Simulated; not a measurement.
# Cost and accuracy of the highest mode of the displaced atoms of H_i in MgS (F-43m)

How far must the settings be pushed before the highest mode of the displaced atoms of H_i (+1) in MgS (F-43m) settles, and what does each step cost?

Plane-wave PAW DFT in the unnamed code at the zone centre of each supercell. After a relaxation a few atoms at the defect (those nearest to its light atom or its centre) are displaced, the others held, and the harmonic modes are solved. Times come from shared hosts of several kinds and count the displaced-atom runs alone. These are calculated values, not measurements.

The space group named is that of the starting entry; the relaxed host can have a higher one. Starting site of the defect: 4-fold void. In the base set-up the atom that carries the highest mode (H) ends with S at 1.37, Mg at 2.64, Mg at 2.64, Mg at 2.65, S at 2.77, S at 2.77 and S at 2.77 Å as nearest neighbours. The structures are local minima reached from one kind of start; other sites or distortions can lie lower, and none is compared here.

## (1) Size of the cell

Images of the defect overlap, and the zone centre samples the host's bands coarsely; both fade as cells grow, though unevenly, since the sampling depends on the cell's shape. All at PBEsol, 420 eV.

| host atoms (repeat) | highest modes (cm⁻¹) | highest lies on | atoms displaced | wall time × threads | note |
| --- | --- | --- | --- | --- | --- |
| 32 (9.8 Å) | 2404, 379, 378 | H33, share 0.97 | 5 | 41 s × 4 |  |
| 54 (12.0 Å) | 2459, 377, 377 | H55, share 0.97 | 5 | 83 s × 4 |  |
| 64 (11.3 Å) | 2402, 369, 369 | H65, share 0.97 | 5 | 2.8 min × 4 |  |
| 90 (12.0 Å) | 2374, 405, 401 | H91, share 0.97 | 6 | 3.3 min × 4 | unlike the base (H has S 1.38, Mg 2.46, S 2.59, Mg 2.73, Mg 2.73, S 2.91, S 2.92 Å) |

Over cells of 32 to 64 atoms the highest mode of the displaced atoms lies between 2402 and 2459 cm⁻¹, ends at 2402 and is still moving by 57 cm⁻¹ between the last two steps. It doesn't move in one direction.

## (2) Plane-wave cutoff

The host’s cell is kept, and all else is run anew at each cutoff; differences of energies settle sooner than total energies. 54 host atoms, PBEsol.

| cutoff (eV) | highest modes (cm⁻¹) | highest lies on | atoms displaced | wall time × threads | note |
| --- | --- | --- | --- | --- | --- |
| 420 | 2459, 377, 377 | H55, share 0.97 | 5 | 83 s × 4 |  |
| 520 | 2460, 376 (2), 310 (2) | H55, share 0.97 | 5 | 2.4 min × 4 |  |
| 700 | 2460, 377, 376 | H55, share 0.97 | 5 | 2.6 min × 4 |  |

Against the cutoff it is within about 10 cm⁻¹ of the last value from 420 eV on. The lowest cutoff compared, 420 eV, is off by 2 cm⁻¹.

## (3) Functional

Each functional has its own host cell and relaxed structures. 54 host atoms. r2SCAN runs at 500 eV.

| functional | highest modes (cm⁻¹) | highest lies on | atoms displaced | wall time × threads | note |
| --- | --- | --- | --- | --- | --- |
| PBEsol | 2459, 377, 377 | H55, share 0.97 | 5 | 83 s × 4 |  |
| r2SCAN | 2590, 386 (2), 316 (2) | H55, share 0.97 | 5 | 3.4 min × 4 | grid coarser than the program advises |

The functionals span 131 cm⁻¹, from PBEsol (2459) to r2SCAN (2590).

## (4) Number of displaced atoms

A local mode needs only the atoms that take part in it. 54 host atoms, PBEsol.

| asked for | highest modes (cm⁻¹) | highest lies on | atoms displaced | wall time × threads | note |
| --- | --- | --- | --- | --- | --- |
| 1 | 2423, 337, 337 | H55, share 1.00 | 1 | 25 s × 4 |  |
| 2 | 2459, 337, 337 | H55, share 0.97 | 2 | 46 s × 4 |  |
| 4 | 2459, 376, 359 | H55, share 0.97 | 4 | 89 s × 4 |  |
| 5 | 2459, 377, 377 | H55, share 0.97 | 5 | 83 s × 4 |  |
| 8 | 2459, 383 (2), 349 | H55, share 0.97 | 8 | 2.9 min × 4 |  |
| 14 | 2459, 395, 390 | H55, share 0.97 | 14 | 5.1 min × 4 |  |

Against the number of displaced atoms the highest mode is within about 10 cm⁻¹ of the last value from 2 atoms on. The lower modes can settle later.

## (5) Results

| Property | Result |
| --- | --- |
| highest mode of the displaced atoms, largest cell compared (64 atoms, PBEsol) | 2402 cm⁻¹ |
| spread over the cutoffs, unmarked rows | 2 cm⁻¹ |
| spread over these functionals, unmarked rows | 131 cm⁻¹ |

**Reading.** Among the unmarked rows shown, the highest mode of the displaced atoms spans, largest first: the local or semilocal functional (131 cm⁻¹), the cell (size and shape) (57 cm⁻¹), the number of displaced atoms (36 cm⁻¹) and the cutoff (2 cm⁻¹). Each range rests on a few rows, one of which can set it, so near ranges are not ranked by this. With the marked rows counted, the ranges are: size of the cell 85 cm⁻¹; the order can then change. Harmonic modes with the far atoms held; a number in brackets behind a mode counts modes that lie together (within 0.3 cm⁻¹, 1.3 in Quantum ESPRESSO). The modes aren't set against the host's spectrum here; a mode inside it is discrete only because the far atoms are held. Rows marked as unlike the base differ from it in neighbours, bond lengths or modes: another site, or the same one much changed. They are left out of the comparisons, so the ranges can understate what a setting does, and which structure lies lower wasn't compared. The number of displaced atoms differs between some rows, which moves the lower modes more than the highest. 5 more set-ups of this series ran and are not shown (cell of 128 atoms, cutoff 280, cutoff 340, functional lda, program GBRV 1.5 PBEsol): failed, did not pass the tests of state used here, repeated a row, stood alone in its kind, or finished and is held back. With them the ranges can be wider and the order can change.

Wall times in the study that this comes from, which may hold more runs than are used here (unnamed code), on shared hosts:

| run | level | formula | atoms | charge | k-mesh | cutoff | hardware | runs | wall time |
| --- | --- | --- | --- | --- | --- | --- | --- | --- | --- |
| SCF | PBEsol | MgS | 2 to 54 | 0 | 1×1×1 to 9×9×9 | 420 eV to 700 eV | 4 threads of Intel Xeon 6975P-C (Granite Rapids) | 4 | 0.28 to 3.8 s each |
| relaxation of atoms | PBEsol | Mg27HS27 | 55 | +1 | 1×1×1 | 420 eV to 700 eV | 4 threads of Intel Xeon 6975P-C (Granite Rapids) | 2 | 50 s to 1.8 min each |
| SCF and bands | PBEsol | MgS | 2 | 0 | 3×3×3 to 6×6×6 | 420 eV to 700 eV | 4 threads of Intel Xeon 6975P-C (Granite Rapids) | 4 | 0.65 to 1.6 s each |
| SCF, from a saved state | PBEsol | Mg27HS27 | 55 | +1 | 2×2×2 | 420 eV to 700 eV | 4 threads of Intel Xeon 6975P-C (Granite Rapids) | 2 | 36 to 75 s each |
| SCF, from a saved state | PBEsol, spin-polarised | Mg27HS27 | 55 | 0 | 2×2×2 | 420 eV to 700 eV | 4 threads of Intel Xeon 6975P-C (Granite Rapids) | 2 | 66 s to 3.1 min each |
| place-levels (post-processing) | PBEsol | Mg27HS27 | 55 | 0 | – | – | 4 threads of Intel Xeon 6975P-C (Granite Rapids) | 4 | 0.03 to 0.09 s each |
| phonons of some atoms, from a saved state | PBEsol | Mg27HS27 | 55 | +1 | 1×1×1 | 420 eV to 700 eV | 4 threads of Intel Xeon 6975P-C (Granite Rapids) | 2 | 83 s to 2.6 min each |
| cell relaxation | PBEsol | MgS | 2 | 0 | 9×9×9 | 420 eV | 4 threads of Arm Neoverse V2 | 1 | 0.83 s |
| DFPT phonons | PBEsol | MgS | 2 | 0 | 7×7×7 | 420 eV | 4 threads of Arm Neoverse V2 | 1 | 7.7 s |
| SCF | PBEsol | MgS | 2 to 32 | 0 | 1×1×1 to 9×9×9 | 420 eV | 4 threads of Arm Neoverse V2 | 2 | 0.45 to 1.4 s each |
| relaxation of atoms | PBEsol | Mg27HS27; Mg32HS32 | 55 to 65 | +1 | 1×1×1 | 420 eV to 520 eV | 4 threads of Intel Xeon Platinum 8488C (Sapphire Rapids) | 3 | 68 s to 2.2 min each |
| SCF and bands | PBEsol | MgS | 2 to 8 | 0 | 2×2×2 to 6×6×6 | 420 eV to 520 eV | 4 threads of Intel Xeon Platinum 8488C (Sapphire Rapids) | 5 | 0.82 to 4.4 s each |
| SCF, from a saved state | PBEsol | Mg27HS27; Mg32HS32 | 55 to 65 | +1 | 1×1×1 to 2×2×2 | 420 eV to 520 eV | 4 threads of Intel Xeon Platinum 8488C (Sapphire Rapids) | 3 | 6.1 to 72 s each |
| SCF, from a saved state | PBEsol, spin-polarised | Mg27HS27; Mg32HS32 | 55 to 65 | 0 | 1×1×1 to 2×2×2 | 420 eV to 520 eV | 4 threads of Intel Xeon Platinum 8488C (Sapphire Rapids) | 3 | 18 s to 2.4 min each |
| place-levels (post-processing) | PBEsol | Mg27HS27; Mg32HS32 | 55 to 65 | 0 | – | – | 4 threads of Intel Xeon Platinum 8488C (Sapphire Rapids) | 4 | 0.05 to 0.12 s each |
| phonons of some atoms, from a saved state | PBEsol | Mg27HS27; Mg32HS32 | 55 to 65 | +1 | 1×1×1 | 420 eV to 520 eV | 4 threads of Intel Xeon Platinum 8488C (Sapphire Rapids) | 7 | 25 s to 5.1 min each |
| write-host-input (post-processing) | PBEsol | MgS | 2 | 0 | – | – | 4 threads of Intel Xeon 6975P-C (Granite Rapids) | 2 | 0.21 to 0.25 s each |
| DFPT phonons | PBEsol | MgS | 2 | 0 | 7×7×7 | 420 eV | 4 threads of Intel Xeon 6975P-C (Granite Rapids) | 1 | 4.6 s |
| SCF | PBEsol | MgS | 2 to 64 | 0 | 1×1×1 to 9×9×9 | 420 eV to 520 eV | 4 threads of Intel Xeon Platinum 8488C (Sapphire Rapids) | 5 | 0.42 to 4.3 s each |
| write-host-input (post-processing) | PBEsol | MgS | 2 | 0 | – | – | 4 threads of Intel Xeon Platinum 8488C (Sapphire Rapids) | 3 | 0.28 to 0.33 s each |
| relaxation of atoms | PBEsol | Mg16HS16 | 33 | +1 | 1×1×1 | 420 eV | 4 threads of AMD EPYC 9R14 (Zen 4) | 1 | 30 s |
| SCF | PBEsol | MgS | 32 | 0 | 1×1×1 to 2×2×2 | 420 eV | 4 threads of AMD EPYC 9R14 (Zen 4) | 2 | 2.5 to 6.9 s each |
| SCF and bands | PBEsol | MgS | 2 | 0 | 9×9×9 | 420 eV | 4 threads of AMD EPYC 9R14 (Zen 4) | 2 | 1 s each |
| SCF, from a saved state | PBEsol | Mg16HS16 | 33 | +1 | 2×2×2 | 420 eV | 4 threads of AMD EPYC 9R14 (Zen 4) | 1 | 14 s |
| SCF, from a saved state | PBEsol, spin-polarised | Mg16HS16 | 33 | 0 | 2×2×2 | 420 eV | 4 threads of AMD EPYC 9R14 (Zen 4) | 1 | 30 s |
| write-host-input (post-processing) | PBEsol | MgS | 2 | 0 | – | – | 4 threads of AMD EPYC 9R14 (Zen 4) | 1 | 0.24 s |
| place-levels (post-processing) | PBEsol | Mg16HS16 | 33 | 0 | – | – | 4 threads of AMD EPYC 9R14 (Zen 4) | 2 | 0.07 to 0.12 s each |
| phonons of some atoms, from a saved state | PBEsol | Mg16HS16 | 33 | +1 | 1×1×1 | 420 eV | 4 threads of AMD EPYC 9R14 (Zen 4) | 1 | 41 s |
| SCF | r2SCAN | MgS | 2 to 54 | 0 | 1×1×1 to 9×9×9 | 500 eV | 4 threads of Intel Xeon Platinum 8488C (Sapphire Rapids) | 2 | 0.65 to 4.8 s each |
| relaxation of atoms | r2SCAN | Mg27HS27 | 55 | +1 | 1×1×1 | 500 eV | 4 threads of Intel Xeon Platinum 8488C (Sapphire Rapids) | 1 | 2.7 min |
| write-host-input (post-processing) | r2SCAN | MgS | 2 | 0 | – | – | 4 threads of Intel Xeon Platinum 8488C (Sapphire Rapids) | 2 | 0.32 to 0.53 s each |
| SCF and bands | r2SCAN | MgS | 2 | 0 | 3×3×3 to 6×6×6 | 500 eV | 4 threads of Intel Xeon Platinum 8488C (Sapphire Rapids) | 2 | 1.7 to 2.5 s each |
| SCF, from a saved state | r2SCAN | Mg27HS27 | 55 | +1 | 2×2×2 | 500 eV | 4 threads of Intel Xeon Platinum 8488C (Sapphire Rapids) | 1 | 92 s |
| SCF, from a saved state | r2SCAN, spin-polarised | Mg27HS27 | 55 | 0 | 2×2×2 | 500 eV | 4 threads of Intel Xeon Platinum 8488C (Sapphire Rapids) | 1 | 4.5 min |
| place-levels (post-processing) | r2SCAN | Mg27HS27 | 55 | 0 | – | – | 4 threads of Intel Xeon Platinum 8488C (Sapphire Rapids) | 2 | 0.05 to 0.14 s each |
| DFPT phonons | PBEsol | MgS | 2 | 0 | 7×7×7 | 420 eV | 4 threads of Intel Xeon Platinum 8488C (Sapphire Rapids) | 1 | 6.4 s |
| phonons of some atoms, from a saved state | r2SCAN | Mg27HS27 | 55 | +1 | 1×1×1 | 500 eV | 4 threads of Intel Xeon Platinum 8488C (Sapphire Rapids) | 1 | 3.4 min |
| cell relaxation | r2SCAN | MgS | 2 | 0 | 9×9×9 | 500 eV | 4 threads of Arm Neoverse V1 | 1 | 3.1 s |
| relaxation of atoms | PBEsol | Mg45HS45 | 91 | +1 | 1×1×1 | 420 eV | 4 threads of AMD EPYC 9R45 (Zen 5) | 1 | 1.8 min |
| write-host-input (post-processing) | PBEsol | MgS | 2 | 0 | – | – | 4 threads of AMD EPYC 9R45 (Zen 5) | 2 | 0.17 to 0.19 s each |
| relaxation of atoms and bands | PBEsol | MgS | 2 | 0 | 3×3×5 | 420 eV | 4 threads of AMD EPYC 9R45 (Zen 5) | 1 | 1.2 s |
| SCF | PBEsol | MgS | 2 to 90 | 0 | 1×1×1 to 9×9×9 | 420 eV | 4 threads of Intel Xeon Platinum 8375C at 2.90GHz (Ice Lake) | 2 | 0.48 to 8.5 s each |
| SCF, from a saved state | PBEsol | Mg45HS45 | 91 | +1 | 2×2×2 | 420 eV | 4 threads of AMD EPYC 9R45 (Zen 5) | 1 | 87 s |
| SCF, from a saved state | PBEsol, spin-polarised | Mg45HS45 | 91 | 0 | 2×2×2 | 420 eV | 4 threads of AMD EPYC 9R45 (Zen 5) | 1 | 5 min |
| SCF and bands | PBEsol | MgS | 2 | 0 | 6×6×10 | 420 eV | 4 threads of AMD EPYC 9R45 (Zen 5) | 1 | 1.4 s |
| place-levels (post-processing) | PBEsol | Mg45HS45 | 91 | 0 | – | – | 4 threads of AMD EPYC 9R45 (Zen 5) | 2 | 0.04 to 0.11 s each |
| phonons of some atoms, from a saved state | PBEsol | Mg45HS45 | 91 | +1 | 1×1×1 | 420 eV | 4 threads of AMD EPYC 9R45 (Zen 5) | 1 | 3.3 min |

Each time is that of one step. Some steps read the files of earlier runs, which need not all be listed here.

[Hosts, paths, dates, database ids (printed as entryN), source tags and the programs' standing remarks are cut or masked in the printed files.]
